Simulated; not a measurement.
# Cr(100) / 3 layers LiH / Cr(100) under bias

Aim: the current through Cr(100) / 3 layers LiH / Cr(100) against voltage, with the density solved under bias.

Main program and level: unnamed code; plane-wave DFT, PBE+D3(BJ), PAW files; relaxation of a short slab with its lowest layers held; PAW set soft_1, in the first sound run; inputs show where later runs differ.

**1. The starting structure**

The cell holds 14 atoms: 8 Cr, 3 H and 3 Li. Cell: a = 2.884 Å, b = 2.884 Å, c = 31.337 Å, α = 90.0°, β = 90.0°, γ = 90.0°. It derives from LiH and Cr. Vacuum lies along c.

**2. Relaxation of a short slab**

The distances at the junction aren't known in advance. A short slab of four layers a side finds them cheaply; its lowest layers are held. D3(BJ) dispersion is added in case the barrier binds weakly; it also acts between the metal's atoms, where it tends to overbind.

y

The input, input.yaml:

```yaml
crystal:
  lattice:
    - [2.8839, 0.0, 0.0]
    - [0.0, 2.8839, 0.0]
    - [0.0, 0.0, 31.3367852444]
  atoms:
    - { symbol: Cr, position: [0.5, 0.5, 0.1914682681] }
    - { symbol: Cr, position: [0.0, 0.0, 0.2374828797] }
    - { symbol: Cr, position: [0.5, 0.5, 0.2834974912] }
    - { symbol: Cr, position: [0.0, 0.0, 0.3295121028] }
    - { symbol: H, position: [0.0, 0.0, 0.3869131832] }
    - { symbol: Li, position: [0.5, 0.5, 0.3869131832] }
    - { symbol: H, position: [0.5, 0.5, 0.452132933] }
    - { symbol: Li, position: [0.0, 0.0, 0.452132933] }
    - { symbol: H, position: [0.0, 0.0, 0.5173526827] }
    - { symbol: Li, position: [0.5, 0.5, 0.5173526827] }
    - { symbol: Cr, position: [0.0, 0.0, 0.5747537632] }
    - { symbol: Cr, position: [0.5, 0.5, 0.6207683747] }
    - { symbol: Cr, position: [0.0, 0.0, 0.6667829862] }
    - { symbol: Cr, position: [0.5, 0.5, 0.7127975978] }
kpoints:
  mp_grid: { grid: [9, 9, 1] }
hamiltonian:
  xc: pbe
  dispersion: d3bj
  pseudopotentials: { kind: paw, paw: { folder: soft_1 } }
scf:
  occupations: { method: fermi_dirac, width: 0.1 }
relax:
  f_tol: 0.03
  max_steps: 80
  constraints: [{ sites: [0, 1] }]
output:
  write_potential: true
  write_density: true
  volumetric_format: npy
```

The run is started by

```
dft run input.yaml --threads 4 --pin off --max-ram 15360MiB --backend cpu --events-out ev --progress --plain --runs-dir out
```

Numbers of over 12 decimals in the logs are rounded to 6 here.

The program printed:

```text
Warning: crystal.symmetry: narrowed to the stabiliser of the relax constraints — unitary ops 16 → 8; lowered at sites 0, 1, 12, 13 (the operations that carried what is held of a site onto what its image site leaves free; the constrained walk keeps no symmetry that its constraints do not admit)
Engine: dft, aarch64-unknown-linux-gnu
Pseudopotentials: kind: paw
Pseudopotential: Cr, paw, valence charge 14, recommended cutoff 420 eV (normal), soft_1/Cr.paw
Pseudopotential: H, paw, valence charge 1, recommended cutoff 420 eV (normal), soft_1/H.paw
Pseudopotential: Li, paw, valence charge 3, recommended cutoff 420 eV (normal), soft_1/Li.paw
Functional definition: PBE
  parameter kappa = 0.804
  parameter beta = 0.066725
  exchange = pbe_x(kappa = kappa, mu = beta*pi^2/3)
  correlation = pbe_c(beta = beta)
Crystal: 14 atoms, lattice volume = 260.624 Å³
Basis set: ecut = 420 eV, 5077 PW (Γ), exchange–correlation on 40×40×432 points (8 copies of the dense FFT grid, shifted against one another)
Bands: 76, of which v1, the nominal top of the filled ones, is band 62 counted from 1 (61 counted from 0)
Symmetry: 8 space group operations
k-points: 15 of 81
Non-local potential: Cr, projectors of the file, l = 0: 3, l = 1: 2, l = 2: 3, l = 3: 1
Non-local potential: H, projectors of the file, l = 0: 2, l = 1: 1
Non-local potential: Li, projectors of the file, l = 0: 3, l = 1: 2, l = 2: 1
PAW form: soft (Blöchl's): semilocal exchange-correlation on the pseudo side does not see the compensation charge
PAW one-centre angular grid: Cr, 590 points (default); XC on 64 Gauss nodes
PAW one-centre angular grid: H, 110 points (default); XC on 64 Gauss nodes
PAW one-centre angular grid: Li, 110 points (default); XC on 96 Gauss nodes
Initial density: superposition of atomic densities (neutral atoms: chi_scale 0, normalization atom)
Initial wavefunctions: pseudopotential atomic-orbital guess
Functional: x = pbe(κ = 0.804, μ = 0.219515), c = pbe(β = 0.066725)
SCF iter   1: F=—  HF=-27704.338312 eV  |F-HF|=—  |Δ(HF+E_count)|=         —  Δρ=1.89e-1  dr2=4.67e2  ethr=3.10e-3  ⟨swp⟩=10.3  Hψ=5538  notcnv=0
preconditioner: auto → LDOS  [metal: Δε(μ)=0.030 eV  Ē_g=4.513 eV  σ=0.100 eV  W_gap=0.07  n_scr=68 (ndim 8)  ℏωp=16.9 eV  f_vac=0.371  D(μ)=7.52/eV (n_scr^D=50)  β→1.0]
SCF iter   2: F=—  HF=-27758.334968 eV  |F-HF|=—  |Δ(HF+E_count)|=    5.40e1  Δρ=4.38e-1  dr2=1.97e3  ethr=3.10e-3  ⟨swp⟩=13.1  Hψ=7560  notcnv=1  defer=11  recentre
SCF iter   3: F=—  HF=-27687.874516 eV  |F-HF|=—  |Δ(HF+E_count)|=    7.05e1  Δρ=9.62e-2  dr2=5.61e1  ethr=3.10e-3  ⟨swp⟩=8.0  Hψ=4606  notcnv=0  defer=4
SCF iter   4: F=—  HF=-27684.025465 eV  |F-HF|=—  |Δ(HF+E_count)|=    3.85e0  Δρ=2.70e-2  dr2=4.35e0  ethr=3.10e-3  ⟨swp⟩=5.9  Hψ=2379  notcnv=0  defer=4
SCF iter   5: F=—  HF=-27683.720721 eV  |F-HF|=—  |Δ(HF+E_count)|=   3.05e-1  Δρ=1.77e-2  dr2=4.95e0  ethr=3.10e-3  ⟨swp⟩=3.5  Hψ=1621  notcnv=0  defer=1
SCF iter   6: F=—  HF=-27683.682304 eV  |F-HF|=—  |Δ(HF+E_count)|=   3.84e-2  Δρ=7.45e-3  dr2=1.55e-1  ethr=3.10e-3  ⟨swp⟩=3.9  Hψ=1534  notcnv=0
SCF iter   7: F=—  HF=-27683.668912 eV  |F-HF|=—  |Δ(HF+E_count)|=   1.34e-2  Δρ=3.75e-3  dr2=1.94e-1  ethr=1.25e-4  ⟨swp⟩=3.9  Hψ=2547  notcnv=0  defer=2
SCF iter   8: F=—  HF=-27683.671424 eV  |F-HF|=—  |Δ(HF+E_count)|=   2.51e-3  Δρ=1.50e-3  dr2=1.33e-2  ethr=1.25e-4  ⟨swp⟩=1.5  Hψ=1182  notcnv=0
SCF iter   9: F=—  HF=-27683.673393 eV  |F-HF|=—  |Δ(HF+E_count)|=   1.97e-3  Δρ=9.37e-4  dr2=2.97e-3  ethr=1.07e-5  ⟨swp⟩=1.9  Hψ=1365  notcnv=0
SCF iter  10: F=—  HF=-27683.673887 eV  |F-HF|=—  |Δ(HF+E_count)|=   4.95e-4  Δρ=3.45e-4  dr2=3.84e-4  ethr=2.39e-6  ⟨swp⟩=2.0  Hψ=1509  notcnv=0
SCF iter  11: F=—  HF=-27683.674033 eV  |F-HF|=—  |Δ(HF+E_count)|=   1.46e-4  Δρ=1.29e-4  dr2=6.30e-5  ethr=3.10e-7  ⟨swp⟩=2.6  Hψ=1599  notcnv=0
SCF iter  12: F=-27683.674043 eV  HF=-27683.674057 eV  |F-HF|=1.38e-5  |Δ(HF+E_count)|=   2.41e-5  Δρ=7.59e-5  dr2=1.80e-5  ethr=1.81e-8  ⟨swp⟩=16.5  Hψ=11942  notcnv=0
SCF 1 converged in 12 iterations: F = -27683.674043 eV  dr2 = 1.80e-5
  greatest PAW one-centre occupation: 1.000 electrons in one spin orbital (limit 2), on the Cr atom at site 1 (counted from 0), in its partial waves of l = 0
relax step   1: F+E_penalty+E_count = -27683.67404291 eV  Δ(F+E_penalty+E_count) = +0.000e0 eV  max|allowed force component| = 1.565e0 eV/Å  Δτ_max = 0.0000 Å  (12 SCF iters, dr2 threshold 2.25e-5 eV, accepted)
Initial density: handed on by an earlier stage of this run
Initial wavefunctions: those handed on with the density
SCF iter   1: F=—  HF=-27684.374880 eV  |F-HF|=—  |Δ(HF+E_count)|=         —  Δρ=4.10e-2  dr2=1.80e1  ethr=3.10e-3  ⟨swp⟩=6.6  Hψ=3144  notcnv=0
preconditioner: auto → LDOS  [metal: Δε(μ)=0.019 eV  Ē_g=3.294 eV  σ=0.100 eV  W_gap=0.05  n_scr=68 (ndim 8)  ℏωp=16.9 eV  f_vac=0.384  D(μ)=15.44/eV (n_scr^D=176)  β→1.0]
SCF iter   2: F=—  HF=-27684.140708 eV  |F-HF|=—  |Δ(HF+E_count)|=   2.34e-1  Δρ=1.86e-2  dr2=1.23e0  ethr=3.10e-3  ⟨swp⟩=2.1  Hψ=1491  notcnv=0
SCF iter   3: F=—  HF=-27684.101733 eV  |F-HF|=—  |Δ(HF+E_count)|=   3.90e-2  Δρ=1.14e-2  dr2=5.45e-1  ethr=9.88e-4  ⟨swp⟩=3.8  Hψ=1954  notcnv=0
SCF iter   4: F=—  HF=-27684.083427 eV  |F-HF|=—  |Δ(HF+E_count)|=   1.83e-2  Δρ=1.53e-3  dr2=6.26e-3  ethr=4.39e-4  ⟨swp⟩=2.3  Hψ=1431  notcnv=0
SCF iter   5: F=—  HF=-27684.082805 eV  |F-HF|=—  |Δ(HF+E_count)|=   6.22e-4  Δρ=5.20e-4  dr2=2.73e-3  ethr=5.05e-6  ⟨swp⟩=2.7  Hψ=1906  notcnv=0
SCF iter   6: F=—  HF=-27684.082899 eV  |F-HF|=—  |Δ(HF+E_count)|=   9.36e-5  Δρ=3.19e-4  dr2=3.48e-4  ethr=2.20e-6  ⟨swp⟩=1.8  Hψ=1284  notcnv=0
SCF iter   7: F=—  HF=-27684.082927 eV  |F-HF|=—  |Δ(HF+E_count)|=   2.85e-5  Δρ=1.92e-4  dr2=1.54e-4  ethr=2.81e-7  ⟨swp⟩=2.0  Hψ=1544  notcnv=0
SCF iter   8: F=-27684.082913 eV  HF=-27684.082942 eV  |F-HF|=2.85e-5  |Δ(HF+E_count)|=   1.50e-5  Δρ=8.25e-5  dr2=3.56e-5  ethr=8.06e-8  ⟨swp⟩=11.9  Hψ=9645  notcnv=0
SCF 2 converged in 8 iterations: F = -27684.082913 eV  dr2 = 3.56e-5
  greatest PAW one-centre occupation: 1.000 electrons in one spin orbital (limit 2), on the Cr atom at site 12 (counted from 0), in its partial waves of l = 0
relax step   2: F+E_penalty+E_count = -27684.08291347 eV  Δ(F+E_penalty+E_count) = -4.089e-1 eV  max|allowed force component| = 1.314e0 eV/Å  Δτ_max = 0.1911 Å  (8 SCF iters, dr2 threshold 1.00e-4 eV, accepted)
SCF iter   1: F=—  HF=-27684.635590 eV  |F-HF|=—  |Δ(HF+E_count)|=         —  Δρ=4.20e-2  dr2=1.80e1  ethr=3.10e-3  ⟨swp⟩=5.2  Hψ=2834  notcnv=0
[...]
SCF 3 converged in 8 iterations: F = -27684.351597 eV  dr2 = 2.20e-5
  greatest PAW one-centre occupation: 1.000 electrons in one spin orbital (limit 2), on the Cr atom at site 2 (counted from 0), in its partial waves of l = 0
relax step   3: F+E_penalty+E_count = -27684.35159695 eV  Δ(F+E_penalty+E_count) = -2.687e-1 eV  max|allowed force component| = 4.916e-1 eV/Å  Δτ_max = 0.1939 Å  (8 SCF iters, dr2 threshold 1.00e-4 eV, accepted)
[...]
relax step   4: F+E_penalty+E_count = -27684.42345091 eV  Δ(F+E_penalty+E_count) = -7.185e-2 eV  max|allowed force component| = 1.251e-1 eV/Å  Δτ_max = 0.1948 Å  (10 SCF iters, dr2 threshold 3.38e-5 eV, accepted)
[...]
relax step   5: F+E_penalty+E_count = -27684.46820403 eV  Δ(F+E_penalty+E_count) = -4.475e-2 eV  max|allowed force component| = 1.326e-1 eV/Å  Δτ_max = 0.1947 Å  (12 SCF iters, dr2 threshold 1.01e-6 eV, accepted)
[...]
relax step   6: F+E_penalty+E_count = -27684.48922389 eV  Δ(F+E_penalty+E_count) = -2.102e-2 eV  max|allowed force component| = 1.801e-1 eV/Å  Δτ_max = 0.1949 Å  (12 SCF iters, dr2 threshold 1.14e-6 eV, accepted)
[...]
relax step   7: F+E_penalty+E_count = -27684.49717306 eV  Δ(F+E_penalty+E_count) = -7.949e-3 eV  max|allowed force component| = 9.694e-2 eV/Å  Δτ_max = 0.1391 Å  (9 SCF iters, dr2 threshold 3.24e-5 eV, accepted)
[...]
relax step   8: F+E_penalty+E_count = -27684.48707162 eV  Δ(F+E_penalty+E_count) = +1.010e-2 eV  max|allowed force component| = 3.258e-1 eV/Å  Δτ_max = 0.0585 Å  (8 SCF iters, dr2 threshold 2.72e-6 eV, rejected (line search))
iter 1 solved again at ethr=7.57e-4 eV; its pass at ethr=3.10e-3 eV (dr2=9.38e-1 eV) is discarded
SCF iter   1: F=—  HF=-27684.521849 eV  |F-HF|=—  |Δ(HF+E_count)|=         —  Δρ=1.07e-2  dr2=9.45e-1  ethr=7.57e-4  ⟨swp⟩=1.1  Hψ=3167  notcnv=0
preconditioner: auto → LDOS  [metal: Δε(μ)=0.006 eV  Ē_g=3.431 eV  σ=0.100 eV  W_gap=0.02  n_scr=68 (ndim 8)  ℏωp=16.9 eV  f_vac=0.411  D(μ)=14.40/eV (n_scr^D=150)  β→1.0]
SCF iter   2: F=—  HF=-27684.505812 eV  |F-HF|=—  |Δ(HF+E_count)|=   1.60e-2  Δρ=7.52e-3  dr2=2.65e-1  ethr=7.57e-4  ⟨swp⟩=2.3  Hψ=1531  notcnv=0
SCF iter   3: F=—  HF=-27684.499391 eV  |F-HF|=—  |Δ(HF+E_count)|=   6.42e-3  Δρ=2.36e-3  dr2=2.47e-2  ethr=2.14e-4  ⟨swp⟩=2.1  Hψ=1513  notcnv=0
SCF iter   4: F=—  HF=-27684.498701 eV  |F-HF|=—  |Δ(HF+E_count)|=   6.91e-4  Δρ=4.45e-4  dr2=8.34e-4  ethr=1.99e-5  ⟨swp⟩=1.9  Hψ=1321  notcnv=0
SCF iter   5: F=—  HF=-27684.498687 eV  |F-HF|=—  |Δ(HF+E_count)|=   1.36e-5  Δρ=1.39e-4  dr2=1.36e-4  ethr=6.72e-7  ⟨swp⟩=2.3  Hψ=1541  notcnv=0
SCF iter   6: F=—  HF=-27684.498672 eV  |F-HF|=—  |Δ(HF+E_count)|=   1.48e-5  Δρ=6.05e-5  dr2=1.97e-5  ethr=1.10e-7  ⟨swp⟩=2.0  Hψ=1541  notcnv=0
SCF iter   7: F=—  HF=-27684.498910 eV  |F-HF|=—  |Δ(HF+E_count)|=   2.38e-4  Δρ=2.68e-5  dr2=2.46e-6  ethr=1.59e-8  ⟨swp⟩=2.2  Hψ=1969  notcnv=0
SCF iter   8: F=—  HF=-27684.498910 eV  |F-HF|=—  |Δ(HF+E_count)|=   9.54e-8  Δρ=9.50e-6  dr2=5.50e-7  ethr=1.99e-9  ⟨swp⟩=2.7  Hψ=1640  notcnv=0
SCF iter   9: F=—  HF=-27684.498910 eV  |F-HF|=—  |Δ(HF+E_count)|=   2.72e-7  Δρ=6.37e-6  dr2=2.34e-7  ethr=4.44e-10  ⟨swp⟩=2.1  Hψ=1579  notcnv=0
SCF iter  10: F=-27684.498910 eV  HF=-27684.498911 eV  |F-HF|=1.88e-8  |Δ(HF+E_count)|=   2.95e-8  Δρ=1.44e-6  dr2=2.17e-8  ethr=8.06e-11  ⟨swp⟩=10.1  Hψ=7163  notcnv=0
SCF 9 converged in 10 iterations: F = -27684.498910 eV  dr2 = 2.17e-8
relax step   9: F+E_penalty+E_count = -27684.49891049 eV  Δ(F+E_penalty+E_count) = -1.737e-3 eV  max|allowed force component| = 3.206e-3 eV/Å  Δτ_max = 0.0285 Å  (10 SCF iters, accepted)
NSCF: frozen V_eff on 15 k-points
the band table was solved once a step of the walk had ended and its energy, with any forces and stress, was formed, with the checks that follow a solve (5004 applications of the Hamiltonian). They found nothing against the state; the energy, forces and stress were not computed again (output.eigenvalues in the input reference)
WARN: The output density's exchange-correlation potential varies sharply where the density is thin. Do not read a vacuum level from v_tot or v_xc, or from such a field of the output density. On a cell that repeats whose density bears no net charge and no dipole along the vacuum's axis use v_es (v_loc + v_h of the components); under efield.dipole_correction with no amplitude use v_es + v_field, which holds any externa [...]
SCF converged after 10 iterations
Free energy (F): -27684.498910 eV
Harris-Foulkes:  -27684.498911 eV  (|F-HF|=1.88e-8)
Internal energy: -27684.036083 eV  (E = F + TS)
E sigma→0 (E₀):  -27684.267497 eV
Entropy (-TS):   -0.462827 eV (-33.059 meV/atom)
Fermi energy:    5.524686 eV
--- Per-component energies (eV) ---
  E_band       = -2904.682026
  E_kinetic    = 2517.082726
  E_local      = -157257.328831  (includes V_loc(G=0)·N_el)
  E_nonlocal   = 287.329203
  E_hartree    = 77510.430535
  E_xc         = -979.963982
  E_vxc        = -1248.191455  (∫ρ·V_xc dr)
  E_paw        = -9829.249428  (= ΣΔE_a)
  E_vpaw       = -2224.474645  (= ΣTr[D̂ρ^β])
  E_aug_tail   = 0.003904  (compensation charges beyond the density's cutoff)
  E_ewald      = 60071.726435
  E_disp       = -4.066644  (pairwise vdW)
  E_smearing   = -0.462827  (= −TS)
  E_closure    = -0.000000  (closes the sum)
  Σ components = -27684.498910   (vs F -27684.498910, Δ=0.00e0)
--- Forces (eV/Å), atoms counted from 1 ---
  atom   1  Cr     0.00000000     0.00000000     1.81963443
  atom   2  Cr    -0.00000000     0.00000000    -1.83232806
  atom   3  Cr     0.00000000    -0.00000000     0.00061527
  atom   4  Cr    -0.00000000     0.00000000    -0.00016276
  atom   5  H     -0.00000000    -0.00000000    -0.00041338
  atom   6  Li     0.00000000     0.00000000     0.00091317
  atom   7  H      0.00000000     0.00000000     0.00224745
  atom   8  Li    -0.00000000     0.00000000    -0.00140831
  atom   9  H      0.00000000    -0.00000000     0.00069655
  atom  10  Li     0.00000000     0.00000000     0.00268407
  atom  11  Cr     0.00000000     0.00000000     0.00082066
  atom  12  Cr     0.00000000     0.00000000     0.00175243
  atom  13  Cr     0.00000000     0.00000000     0.00320576
  atom  14  Cr     0.00000000     0.00000000     0.00177425
  max |Σ_I F_I| component: 3.15e-5 eV/Å
--- Band table (eV; the first three rows and the last of 15) ---
  k-point 0: bands = [... 58 lower, 5.3572, 5.3653, 5.3653, 5.4228, 5.4228, 5.4248, 5.9132, 5.9410, ... 10 higher]
  k-point 1: bands = [... 58 lower, 5.3254, 5.4024, 5.4554, 5.5032, 5.5845, 5.6257, 5.6880, 5.8839, ... 10 higher]
  k-point 2: bands = [... 58 lower, 5.0626, 5.3489, 5.3528, 5.4247, 5.4988, 5.5997, 6.0259, 6.2568, ... 10 higher]
  k-point 14: bands = [... 58 lower, 5.5900, 5.6319, 5.8562, 5.8639, 6.3728, 6.5698, 6.5916, 6.6951, ... 10 higher]
--- Relaxed structure (9 steps of the walk, 8 accepted, 0 SCFs on fresh bases) ---
  F+E_penalty+E_count = -27684.49891049 eV   max|allowed force component| = 3.206e-3 eV/Å
  atoms:
    - { symbol: Cr, position: [0.5, 0.5, 0.191468] }
    - { symbol: Cr, position: [0.0, 0.0, 0.237483] }
    - { symbol: Cr, position: [0.5, 0.5, 0.284571] }
    - { symbol: Cr, position: [-1.3445780341551117e-17, 0.0, 0.323143] }
    - { symbol: H, position: [-1.5321287162721874e-17, 0.0, 0.379656] }
    - { symbol: Li, position: [0.5, 0.5, 0.379455] }
    - { symbol: H, position: [0.5, 0.5, 0.439624] }
    - { symbol: Li, position: [-2.6262684535074584e-17, 0.0, 0.439693] }
    - { symbol: H, position: [-3.7205225518862107e-17, 0, 0.499730] }
    - { symbol: Li, position: [0.5, 0.5, 0.499757] }
    - { symbol: Cr, position: [-3.8887500965797866e-17, 0.0, 0.556334] }
    - { symbol: Cr, position: [0.5, 0.5, 0.592123] }
    - { symbol: Cr, position: [-4.892747991681094e-17, 0.0, 0.643607] }
    - { symbol: Cr, position: [0.5, 0.5, 0.679475] }
```

Run time: 1.7 min. Hardware: 4 threads of Arm Neoverse V1, shared host; peak memory 0.83 GiB; 6.7 min of CPU time.

This run has no spin polarisation, although Cr can carry a moment.

The steps of the relaxation:

| step | energy less that of the first step (eV) | largest force component (eV/Å) |
| --- | --- | --- |
| 1 | 0.0000 | 1.5652 |
| 2 | -0.4089 | 1.3141 |
| 3 | -0.6776 | 0.4916 |
| 4 | -0.7494 | 0.1251 |
| 5 | -0.7942 | 0.1326 |
| 6 | -0.8152 | 0.1801 |
| 7 | -0.8231 | 0.0969 |
| 8 | -0.8130 | 0.3258 |
| 9 | -0.8249 | 0.0032 |

Relaxation step 8 was tried and not accepted.

The atoms that moved most (Å):

| atom | dx | dy | dz | length |
| --- | --- | --- | --- | --- |
| Cr14 | 0.000 | 0.000 | -1.044 | 1.044 |
| Cr12 | 0.000 | 0.000 | -0.898 | 0.898 |
| Cr13 | 0.000 | 0.000 | -0.726 | 0.726 |
| Cr11 | 0.000 | 0.000 | -0.577 | 0.577 |
| H9 | 0.000 | 0.000 | -0.552 | 0.552 |
| Li10 | 0.000 | 0.000 | -0.551 | 0.551 |
| H7 | 0.000 | 0.000 | -0.392 | 0.392 |
| Li8 | 0.000 | 0.000 | -0.390 | 0.390 |

This step gave:

| Property | Result |
| --- | --- |
| free energy | -27684.4989 eV |
| energy at zero smearing | -27684.2675 eV |
| Fermi energy | 5.525 eV |

One spacing between layers goes from 1.44 Å at the start to 1.12 Å. The largest force component on a free atom ends at 0.0032 eV/Å, under the tolerance of 0.03, after 9 steps.

[end of part 1 of 2]

[Logs are printed without paths, hosts, clocks, repeated set-up lines and the standing remarks that a program may print on its own settings, such as how far it seeks lower states.]

[Hosts, paths, dates, database ids (printed as entryN), source tags and the programs' standing remarks are cut or masked in the printed files.]
